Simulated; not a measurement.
# Calculated records

## Lattice dynamics of NiO2 monolayer (1T)

The cell holds 3 atoms: 1 Ni and 2 O. Its edges and angles: a = 2.784 Å, b = 2.784 Å, c = 28.308 Å, α = 90.0°, β = 90.0°, γ = 120.0°. It derives from NiO2. Vacuum lies along c.

```xyz
3
Lattice="2.7835 0.0000 0.0000 -1.3918 2.4106 0.0000 0.0000 0.0000 28.3080" Properties=species:S:1:pos:R:3
Ni    0.0000    0.0000   10.0000
O     0.0000    1.6071   10.9334
O     1.3918    0.8035    9.0666
```

```
method                                                  : DFT PBEsol, scalar-relativistic, plane waves, PAW; PAW set soft_1
program                                                 : unnamed code
settings of one run                                     : cutoff 420 eV, 12×12×1 k-mesh, 6×6×1 q-mesh, fixed occupations, PAW set soft 1
cost                                                    : 2 runs, 6.1 min in all on 8 threads of Arm Neoverse V2, shared host (the runs of this entry)
notes                                                   : This run has no spin polarisation, although Ni can carry a moment. Values taken over the cell’s volume include its vacuum. The program’s warnings: phonon interpolation lacks quadrupole term and symmetry narrowed by fft grid. In a sheet or slab the interpolated bending branch near Γ is rough, since the rotational sum rule isn’t imposed. The PAW files were made for PBE and serve the other functionals too. The starting cell was built on a prototype and not taken from a measurement. These are harmonic frequencies at zero temperature: anharmonic shifts, linewidths and thermal expansion are left out.
space group (within 0.01 Å)                             : P-3m1
area per atom                                           : 2.24 Å²
gap on the k-mesh                                       : 1.30 eV
highest optical mode at the zone centre (no LO-TO term) : 659 cm⁻¹
lowest optical zone-centre mode                         : 497 cm⁻¹
largest Born charge (third of the trace)                : 2.52 e
lowest mode on the q mesh (acoustic modes at Γ apart)   : 51.6 cm⁻¹
highest frequency on the path or at a solved wavevector : 659 cm⁻¹
zero-point energy per atom                              : 85.2 meV
heat capacity at 300 K                                  : 16.6 J/(mol atoms K)
vibrational entropy at 300 K                            : 13.1 J/(mol atoms K)
imaginary modes on the 6×6×1 q mesh                     : none
```

The structure is a minimum as far as tested: no mode is imaginary at the 7 irreducible wavevectors of the 6×6×1 mesh, and the softest away from the acoustic zeros lies at 52 cm⁻¹. Without the field, the optical modes at Γ span 497 to 659 cm⁻¹.

[Logs are printed without paths, hosts, clocks, repeated set-up lines and the standing remarks that a program may print on its own settings, such as how far it seeks lower states.]

[Hosts, paths, dates, database ids (printed as entryN), source tags and the programs' standing remarks are cut or masked in the printed files.]
